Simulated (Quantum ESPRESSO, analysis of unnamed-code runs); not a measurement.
# Vibrations at O_i in Si (Fd-3m) from displaced atoms (Quantum ESPRESSO)

Aim: the highest vibrational modes at O_i in Si (Fd-3m), charge 0, from forces under small displacements. Model: a cell of 64 host atoms with 1 O put in.

Calculated with Quantum ESPRESSO 7.5; Quantum ESPRESSO plane-wave DFT, LDA-PW92, JTH 2.0 LDA potentials; relaxation and finite-displacement force constants of a defect supercell.

### 1. Starting point

The cell holds 65 atoms: 64 Si and 1 O. Its edges and angles: a = 10.803 Å, b = 10.803 Å, c = 10.803 Å, α = 90.0°, β = 90.0°, γ = 90.0°. It derives from Si. Nearest the centre at fractional (0.438, 0.438, 0.562): O65 at 0.43 Å, Si57 at 1.18 Å, Si16 at 1.18 Å, Si61 at 2.94 Å, Si12 at 2.94 Å, Si27 at 2.95 Å, Si42 at 2.95 Å, Si38 at 2.95 Å.

The host's cell was relaxed beforehand at this level; the supercell's shortest repeat is 10.8 Å, and it is sampled at the zone centre.

### 2. Relaxation

Harmonic modes want a structure without forces; the start is slightly displaced and has no symmetry.

pw.in

```
&CONTROL
  calculation = 'relax'
  prefix = 'pwscf'
  outdir = './tmp'
  pseudo_dir = './pseudo'
  tprnfor = .true.
  disk_io = 'low'
  nstep = 90
  forc_conv_thr = 0.00047
  etot_conv_thr = 0.0001
/
&SYSTEM
  ibrav = 0
  A = 10.80282079
  nat = 65
  ntyp = 2
  ecutwfc = 36
  ecutrho = 216
  nbnd = 139
  occupations = 'smearing'
  smearing = 'fd'
  degauss = 0.00073499
  nosym = .true.
/
&ELECTRONS
  conv_thr = 6d-08
  electron_maxstep = 100
  mixing_beta = 0.5
/
&IONS
  ion_dynamics = 'bfgs'
/
ATOMIC_SPECIES
Si    28.0850 Si.LDA_PW-JTH.UPF
O     15.9990 O.LDA_PW-JTH.UPF
CELL_PARAMETERS alat
   1.0000000000    0.0000000000    0.0000000000
   0.0000000000    1.0000000000    0.0000000000
   0.0000000000    0.0000000000    1.0000000000
ATOMIC_POSITIONS alat
Si     0.0000017081    0.0004148160   -0.0003806476
Si    -0.0012366101    0.2493686777    0.2486230727
Si     0.2500835110    0.0018609240    0.2493165583
Si     0.2491384543    0.2506801585    0.0004955470
Si     0.1251463704    0.1237080207    0.1249593831
Si     0.1259654467    0.3731335228    0.3743645885
Si     0.3723601023    0.1232094430    0.3724427026
Si     0.3746735698    0.3732401173    0.1253766577
Si     0.0002176530   -0.0002595585    0.4965054131
Si    -0.0007479892    0.2499326552    0.7501573325
Si     0.2478753663   -0.0006633730    0.7486413006
Si     0.2488769083    0.2514730856    0.4988787169
Si     0.1249548428    0.1262279985    0.6241896555
Si     0.1248448989    0.3751533823    0.8750885626
Si     0.3732989778    0.1251057227    0.8768867619
Si     0.3728517490    0.3761932754    0.6251657262
Si    -0.0008906985    0.5027776308    0.0010584176
Si    -0.0016652441    0.7501034677    0.2508007486
Si     0.2497378711    0.5009482388    0.2499076389
Si     0.2509264907    0.7519974263   -0.0009381748
Si     0.1252820633    0.6243566853    0.1251767155
Si     0.1233515493    0.8741956245    0.3747275767
Si     0.3762479572    0.6265901708    0.3731622469
Si     0.3738966182    0.8758982423    0.1222334729
Si    -0.0006431235    0.4998649145    0.5017453982
Si     0.0009572554    0.7495456556    0.7494882227
Si     0.2496525971    0.5021154605    0.7494056761
Si     0.2495783318    0.7504895791    0.4998323071
Si     0.1247260657    0.6234530885    0.6249840021
Si     0.1243840758    0.8766191990    0.8759068305
Si     0.3749664759    0.6259280646    0.8745280822
Si     0.3764609050    0.8749925025    0.6258100417
Si     0.4982075609    0.0004813743   -0.0023441157
Si     0.4971738924    0.2495772259    0.2487504269
Si     0.7502277916    0.0031169035    0.2488451305
Si     0.7491336379    0.2502852088    0.0006845619
Si     0.6247550555    0.1247140603    0.1259753882
Si     0.6257219054    0.3735647140    0.3748900546
Si     0.8750489967    0.1235358204    0.3753607934
Si     0.8738087049    0.3763497401    0.1252676328
Si     0.5001240044   -0.0008206584    0.4998353071
Si     0.4972260769    0.2484290110    0.7505038126
Si     0.7470444288    0.0011755381    0.7475754992
Si     0.7510507512    0.2488260052    0.5010816495
Si     0.6251818292    0.1228660644    0.6267344758
Si     0.6270018482    0.3749086281    0.8746196600
Si     0.8747780205    0.1236459754    0.8765254165
Si     0.8742461803    0.3749289208    0.6238984871
Si     0.4991306811    0.4982258451    0.0017454737
Si     0.4997860453    0.7513412075    0.2500185015
Si     0.7490358025    0.4995463889    0.2492221045
Si     0.7500110514    0.7494789321   -0.0004164492
Si     0.6230858129    0.6238796732    0.1272967023
Si     0.6240679751    0.8735363631    0.3754683864
Si     0.8769540343    0.6229810491    0.3747104619
Si     0.8741223784    0.8725547782    0.1260204650
Si     0.4999674475    0.5000991989    0.4989553958
Si     0.5006314797    0.7492511715    0.7498015751
Si     0.7484611508    0.4983114094    0.7518544210
Si     0.7492958718    0.7504050058    0.4999530811
Si     0.6243874583    0.6242946828    0.6258748862
Si     0.6245808489    0.8747897165    0.8750308552
Si     0.8766336126    0.6259449073    0.8755312505
Si     0.8742174663    0.8730811002    0.6263184472
O      0.4664519372    0.4096946227    0.5632524199
K_POINTS gamma
```

Launch:

```sh
$ OMP_NUM_THREADS=1 mpirun -n 4 pw.x -in pw.in > pw.out
```

The program printed:

```text
[shortened: banners, details of potentials and solvers, and blank lines are left out]
     file Si.LDA_PW-JTH.UPF: wavefunction(s)  0S 0P renormalized
     file O.LDA_PW-JTH.UPF: wavefunction(s)  0S 2P 0P renormalized
     gamma-point specific algorithms are used
     bravais-lattice index     =            0
     lattice parameter (alat)  =      20.4144  a.u.
     unit-cell volume          =    8507.6206 (a.u.)^3
     number of atoms/cell      =           65
     number of atomic types    =            2
     number of electrons       =       262.00
     number of Kohn-Sham states=          139
     kinetic-energy cutoff     =      36.0000  Ry
     charge density cutoff     =     216.0000  Ry
     scf convergence threshold =      6.0E-08
     mixing beta               =       0.5000
     number of iterations used =            8  plain     mixing
     energy convergence thresh.=      1.0E-04
     force convergence thresh. =      4.7E-04
     Exchange-correlation= SLA PW NOGX NOGC
                           (   1   4   0   0   0   0   0)
     nstep                     =           90
     crystal axes: (cart. coord. in units of alat)
               a(1) = (   1.000000   0.000000   0.000000 )
               a(2) = (   0.000000   1.000000   0.000000 )
               a(3) = (   0.000000   0.000000   1.000000 )
     PseudoPot. # 1 for Si read from file:
     Si.LDA_PW-JTH.UPF
     Pseudo is Projector augmented-wave + core cor, Zval =  4.0
     Shape of augmentation charge: BESSEL
     PseudoPot. # 2 for O  read from file:
     O.LDA_PW-JTH.UPF
     Pseudo is Projector augmented-wave + core cor, Zval =  6.0
     Shape of augmentation charge: SINC**2
     atomic species   valence    mass     pseudopotential
     Si                4.00    28.08500     Si( 1.00)
     O                 6.00    15.99900     O ( 1.00)
     No symmetry found
     site n.     atom                  positions (alat units)
         1        Si     tau(   1) = (   0.0000017   0.0004148  -0.0003806  )
         2        Si     tau(   2) = (  -0.0012366   0.2493687   0.2486231  )
         3        Si     tau(   3) = (   0.2500835   0.0018609   0.2493166  )
         4        Si     tau(   4) = (   0.2491385   0.2506802   0.0004955  )
[...]
number of k points=     1  Fermi-Dirac smearing, width (Ry)=  0.0007
                       cart. coord. in units 2pi/alat
        k(    1) = (   0.0000000   0.0000000   0.0000000), wk =   2.0000000
     Dense  grid:   228028 G-vectors     FFT dimensions: (  96,  96,  96)
     Smooth grid:   124025 G-vectors     FFT dimensions: (  80,  80,  80)
     Check: negative core charge=   -0.000010
     starting charge     261.9677, renormalised to     262.0000
     Checking if some PAW data can be deallocated...
     Self-consistent Calculation
     iteration #  1     ecut=    36.00 Ry     beta= 0.50
     total energy              =   -2896.74533827 Ry
     estimated scf accuracy    <       2.99229681 Ry
     iteration #  2     ecut=    36.00 Ry     beta= 0.50
     total energy              =   -2896.88897012 Ry
     estimated scf accuracy    <       0.54400796 Ry
     iteration #  3     ecut=    36.00 Ry     beta= 0.50
     total energy              =   -2896.89716475 Ry
     estimated scf accuracy    <       0.18926257 Ry
[...]
estimated scf accuracy    <       0.00000055 Ry
[... 191 further cycles ...]
     iteration #  5     ecut=    36.00 Ry     beta= 0.50
     total energy              =   -2897.71118891 Ry
     estimated scf accuracy    <          3.5E-09 Ry
     iteration #  6     ecut=    36.00 Ry     beta= 0.50
     total energy              =   -2897.71118892 Ry
     estimated scf accuracy    <          7.6E-10 Ry
     iteration #  7     ecut=    36.00 Ry     beta= 0.50
     End of self-consistent calculation
          k = 0.0000 0.0000 0.0000 ( 15552 PWs)   bands (ev):
   -14.1489  -5.7397  -4.9902  -4.6938  -4.6936  -4.6668  -4.6662  -4.4749
    -4.3152  -3.7329  -3.7329  -3.7149  -3.7145  -3.7069  -3.6987  -3.6983
    -3.6748  -3.6683  -3.6668  -3.4878  -3.4520  -3.3894  -3.3886  -2.9058
    -2.8180  -1.5819  -1.5803  -1.5701  -1.5653  -1.5332  -1.4868  -1.4373
[...]
the Fermi energy is     6.5509 ev
!    total energy              =   -2897.71118892 Ry
     total all-electron energy =     -2897.711189 Ry
     estimated scf accuracy    <          2.8E-10 Ry
     smearing contrib. (-TS)   =      -0.00000000 Ry
     internal energy E=F+TS    =   -2897.71118892 Ry
     The total energy is F=E-TS. E is the sum of the following terms:
     one-electron contribution =     157.48768563 Ry
     hartree contribution      =      54.85267902 Ry
     xc contribution           =    -304.04983691 Ry
     ewald contribution        =    -553.98622851 Ry
     one-center paw contrib.   =   -2252.01548815 Ry
     convergence has been achieved in   7 iterations
     Forces acting on atoms (cartesian axes, Ry/au):
     atom    1 type  1   force =    -0.00013505   -0.00006669    0.00007939
     atom    2 type  1   force =     0.00005650   -0.00013521    0.00002500
     atom    3 type  1   force =     0.00006427    0.00003933   -0.00004240
     atom    4 type  1   force =     0.00002774   -0.00001118   -0.00004324
[...]
Total force =     0.001744     Total SCF correction =     0.000032
     Energy error            =      6.0E-06 Ry
     Gradient error          =      5.2E-04 Ry/Bohr
     number of scf cycles    =  23
     number of bfgs steps    =  22
     energy             old  =   -2897.7111829178 Ry
     energy             new  =   -2897.7111889234 Ry
     CASE: energy            _new < energy            _old
     new trust radius        =       0.0016730912 bohr
     new conv_thr            =       0.0000000006 Ry
ATOMIC_POSITIONS (alat)
Si              -0.0007315566       -0.0002285684        0.0001124313
Si              -0.0020121968        0.2493221897        0.2518450561
Si               0.2522601007        0.0019027469        0.2502720009
Si               0.2478333582        0.2487364097        0.0025154101
[...]
Check: negative core charge=   -0.000010
     Self-consistent Calculation
     iteration #  1     ecut=    36.00 Ry     beta= 0.50
     total energy              =   -2897.71119316 Ry
     estimated scf accuracy    <       0.00000133 Ry
     iteration #  2     ecut=    36.00 Ry     beta= 0.50
     total energy              =   -2897.71119317 Ry
     estimated scf accuracy    <       0.00000059 Ry
     iteration #  3     ecut=    36.00 Ry     beta= 0.50
     total energy              =   -2897.71119326 Ry
     estimated scf accuracy    <       0.00000036 Ry
[...]
estimated scf accuracy    <       0.00000003 Ry
     iteration #  5     ecut=    36.00 Ry     beta= 0.50
     total energy              =   -2897.71119333 Ry
     estimated scf accuracy    <          5.8E-09 Ry
     iteration #  6     ecut=    36.00 Ry     beta= 0.50
     total energy              =   -2897.71119334 Ry
     estimated scf accuracy    <          8.5E-10 Ry
     iteration #  7     ecut=    36.00 Ry     beta= 0.50
     End of self-consistent calculation
          k = 0.0000 0.0000 0.0000 ( 15552 PWs)   bands (ev):
   -14.1462  -5.7398  -4.9897  -4.6936  -4.6934  -4.6667  -4.6661  -4.4755
    -4.3150  -3.7329  -3.7328  -3.7147  -3.7142  -3.7069  -3.6987  -3.6984
    -3.6746  -3.6682  -3.6668  -3.4886  -3.4522  -3.3894  -3.3886  -2.9057
    -2.8173  -1.5819  -1.5801  -1.5701  -1.5653  -1.5337  -1.4872  -1.4374
[...]
the Fermi energy is     6.5508 ev
!    total energy              =   -2897.71119334 Ry
     total all-electron energy =     -2897.711193 Ry
     estimated scf accuracy    <          4.3E-10 Ry
     smearing contrib. (-TS)   =      -0.00000000 Ry
     internal energy E=F+TS    =   -2897.71119334 Ry
     The total energy is F=E-TS. E is the sum of the following terms:
     one-electron contribution =     157.49902671 Ry
     hartree contribution      =      54.84729988 Ry
     xc contribution           =    -304.04961634 Ry
     ewald contribution        =    -553.99244777 Ry
     one-center paw contrib.   =   -2252.01545581 Ry
     convergence has been achieved in   7 iterations
     Forces acting on atoms (cartesian axes, Ry/au):
     atom    1 type  1   force =    -0.00004888   -0.00009040    0.00013592
     atom    2 type  1   force =     0.00002685   -0.00009666    0.00004609
     atom    3 type  1   force =     0.00001739   -0.00002943   -0.00009603
     atom    4 type  1   force =     0.00004381    0.00003433   -0.00000186
[...]
Total force =     0.001441     Total SCF correction =     0.000042
     Energy error            =      4.4E-06 Ry
     Gradient error          =      3.0E-04 Ry/Bohr
     bfgs converged in  24 scf cycles and  23 bfgs steps
     (criteria: energy <  1.0E-04 Ry, force <  4.7E-04 Ry/Bohr)
     End of BFGS Geometry Optimization
     Final energy             =   -2897.7111933380 Ry
Begin final coordinates
ATOMIC_POSITIONS (alat)
Si              -0.0007315566       -0.0002285684        0.0001124313
Si              -0.0020121968        0.2493221897        0.2518450561
Si               0.2522601007        0.0019027469        0.2502720009
Si               0.2478333582        0.2487364097        0.0025154101
[...]
End final coordinates
   JOB DONE.
```

The job ended after 8.2 min (4 MPI ranks of Arm Neoverse V1, shared host; peak memory 1.2 GiB).

Step by step (22 of 24):

| step | energy less that of the first step (eV) |
| --- | --- |
| 0 | 0.0000 |
| 1 | -9.3344 |
| 2 | -9.8073 |
| 3 | -10.1872 |
| 4 | -10.2634 |
| 5 | -10.3184 |
| 7 | -10.4215 |
| 8 | -10.4426 |
| 9 | -10.4651 |
| 10 | -10.4781 |
| 11 | -10.4828 |
| 12 | -10.4870 |
| 13 | -10.4905 |
| 14 | -10.4932 |
| 15 | -10.4949 |
| 16 | -10.4963 |
| 18 | -10.4981 |
| 19 | -10.4984 |
| 20 | -10.4986 |
| 21 | -10.4987 |
| 22 | -10.4988 |
| 23 | -10.4988 |

The atoms that moved most (Å):

| atom | dx | dy | dz | length |
| --- | --- | --- | --- | --- |
| Si16 | -0.189 | -0.277 | 0.231 | 0.407 |
| Si57 | 0.262 | 0.205 | -0.223 | 0.400 |
| Si38 | 0.124 | 0.074 | -0.147 | 0.206 |
| Si42 | -0.038 | -0.123 | 0.141 | 0.191 |
| Si51 | 0.118 | 0.053 | -0.107 | 0.167 |
| Si15 | -0.035 | -0.117 | 0.095 | 0.155 |
| Si61 | 0.082 | 0.109 | -0.036 | 0.141 |
| Si12 | -0.091 | -0.092 | 0.034 | 0.134 |

First to last step the energy falls by 10.499 eV; the largest move, 0.41 Å, is that of Si16 and 1 other atom alike.

### 3. Displaced atoms

Forces at +u and −u give one row of force constants by a central difference; the threshold is tighter, since small differences of forces are read.

5 atoms, the light atom and those nearest to it (Si16, Si38, Si42, Si57 and O65) are moved by ±0.015 Å along x, y and z, one at a time: 30 runs. The first:

pw.in

```
&CONTROL
  calculation = 'scf'
  prefix = 'pwscf'
  outdir = './tmp'
  pseudo_dir = './pseudo'
  tprnfor = .true.
  disk_io = 'low'
/
&SYSTEM
  ibrav = 0
  A = 10.80282079
  nat = 65
  ntyp = 2
  ecutwfc = 36
  ecutrho = 216
  nbnd = 139
  occupations = 'smearing'
  smearing = 'fd'
  degauss = 0.00073499
  nosym = .true.
/
&ELECTRONS
  conv_thr = 1d-09
  electron_maxstep = 100
  mixing_beta = 0.5
  startingpot = 'file'
  startingwfc = 'file'
/
ATOMIC_SPECIES
Si    28.0850 Si.LDA_PW-JTH.UPF
O     15.9990 O.LDA_PW-JTH.UPF
CELL_PARAMETERS alat
   1.0000000000    0.0000000000    0.0000000000
   0.0000000000    1.0000000000    0.0000000000
   0.0000000000    0.0000000000    1.0000000000
ATOMIC_POSITIONS alat
Si    -0.0007315566   -0.0002285684    0.0001124313
Si    -0.0020121968    0.2493221897    0.2518450561
[... 13 atom lines left out ...]
Si     0.3567474068    0.3505472982    0.6465918741
[... 6 atom lines left out ...]
Si     0.3735013594    0.6279463096    0.3723908213
[... 3 atom lines left out ...]
Si     0.2461832100    0.5008726872    0.7526319748
[... 29 atom lines left out ...]
Si     0.5241898018    0.5190686223    0.4783336439
[... 3 atom lines left out ...]
Si     0.6319408442    0.6344280827    0.6225011918
[... 3 atom lines left out ...]
O      0.4657204965    0.4098199154    0.5634733829
K_POINTS gamma
```

The program printed:

```text
[shortened: banners, details of potentials and solvers, and blank lines are left out]
[banner, memory and clock lines left out]
     file Si.LDA_PW-JTH.UPF: wavefunction(s)  0S 0P renormalized
     file O.LDA_PW-JTH.UPF: wavefunction(s)  0S 2P 0P renormalized
     gamma-point specific algorithms are used
     bravais-lattice index     =            0
     lattice parameter (alat)  =      20.4144  a.u.
     unit-cell volume          =    8507.6206 (a.u.)^3
     number of atoms/cell      =           65
     number of atomic types    =            2
     number of electrons       =       262.00
     number of Kohn-Sham states=          139
     kinetic-energy cutoff     =      36.0000  Ry
     charge density cutoff     =     216.0000  Ry
     scf convergence threshold =      1.0E-09
     mixing beta               =       0.5000
     number of iterations used =            8  plain     mixing
     Exchange-correlation= SLA PW NOGX NOGC
                           (   1   4   0   0   0   0   0)
[...]
./tmp/pwscf.save/charge-density
     Checking if some PAW data can be deallocated...
     Self-consistent Calculation
     iteration #  1     ecut=    36.00 Ry     beta= 0.50
     total energy              =   -2897.70972168 Ry
     estimated scf accuracy    <       0.00332706 Ry
     iteration #  2     ecut=    36.00 Ry     beta= 0.50
[...]
total energy              =   -2897.71098381 Ry
     estimated scf accuracy    <          2.1E-09 Ry
     iteration # 11     ecut=    36.00 Ry     beta= 0.50
[...]
k = 0.0000 0.0000 0.0000 ( 15552 PWs)   bands (ev):
   -14.2102  -5.7393  -5.0016  -4.6933  -4.6930  -4.6666  -4.6653  -4.4749
[...]
the Fermi energy is     6.5514 ev
!    total energy              =   -2897.71098381 Ry
[...]
estimated scf accuracy    <          4.4E-10 Ry
[...]
convergence has been achieved in  11 iterations
     Forces acting on atoms (cartesian axes, Ry/au):
     atom    1 type  1   force =    -0.00008738   -0.00006991    0.00010436
[...]
Total force =     0.019905     Total SCF correction =     0.000041
```

Run time: 22 s. Hardware: 4 MPI ranks; peak memory 0.69 GiB.

Force on O65 when it is itself moved (eV/Å):

| move | Fx | Fy | Fz |
| --- | --- | --- | --- |
| −x | 0.3123 | 0.2554 | -0.2711 |
| +x | -0.3057 | -0.2491 | 0.2644 |
| −y | 0.2467 | 0.3004 | -0.2619 |
| +y | -0.2577 | -0.3117 | 0.2756 |
| −z | -0.2686 | -0.2708 | 0.2810 |
| +z | 0.2668 | 0.2666 | -0.2770 |

The 30 runs took 11 min together.

### 4. The modes

The force constants among the moved atoms are symmetrised, corrected on the diagonal by the sum over all atoms, weighted by the masses and diagonalised.

Frequencies (cm⁻¹): 121, 177, 187, 245, 258, 346, 349, 387, 390, 392, 395, 480, 481, 601, 1078.

The highest, neighbours within 1.3 cm⁻¹ together:

| mode (cm⁻¹) | modes | mostly on | share |
| --- | --- | --- | --- |
| 1078 | 1 | O65 | 0.79 |
| 601 | 1 | 2 Si atoms | 0.92 |
| 480 | 2 | 4 Si atoms | 1.00 |
| 395 | 1 | 4 Si atoms | 1.00 |
| 392 | 1 | 4 Si atoms | 0.99 |
| 390 | 1 | 2 Si atoms | 0.96 |
| 387 | 1 | 4 Si atoms | 0.99 |
| 349 | 1 | 4 Si atoms | 1.00 |

With one mass changed (modes that lie mostly on that atom and can be followed):

| atom | new mass (u) | mode (cm⁻¹) | with the new mass (cm⁻¹) | old over new |
| --- | --- | --- | --- | --- |
| O65 | 17.999 | 1078 | 1030 | 1.047 |
| O65 | 17.999 | 177 | 168 | 1.050 |
| O65 | 17.999 | 121 | 114 | 1.059 |

### 5. What came out

| Property | Result |
| --- | --- |
| atoms displaced | 5 |
| highest modes | 1078, 601, 480 (2 modes), 395 cm⁻¹ |
| highest mode lies on | O65, share 0.79 |

What this shows: The highest mode lies at 1078 cm⁻¹, with a share of 0.79 on O65. In the relaxed cell the nearest neighbours of O65 are Si16 at 1.62 Å, Si57 at 1.62 Å and Si42 at 2.87 Å. A mass of 18.00 u on O65 moves the 1078 cm⁻¹ mode to 1030 cm⁻¹, a ratio of 1.047 against 1.061 for the atom alone on a fixed wall. The host's spectrum isn't part of this session; modes inside it are discrete here only because the other atoms are held. The runs told in this session's steps took 19 min of wall time together, on 4 MPI ranks. Limits: harmonic modes at zero temperature, one cell at the zone centre, and LDA-PW92's own bond lengths, which move frequencies by a few per cent; hydrogen in a bridge or a short hydrogen bond is strongly anharmonic, and modes on the outer displaced atoms depend on the cut.

[Logs are printed without paths, hosts, clocks, repeated set-up lines and the standing remarks that a program may print on its own settings, such as how far it seeks lower states.]

[Hosts, paths, dates, database ids (printed as entryN), source tags and the programs' standing remarks are cut or masked in the printed files.]
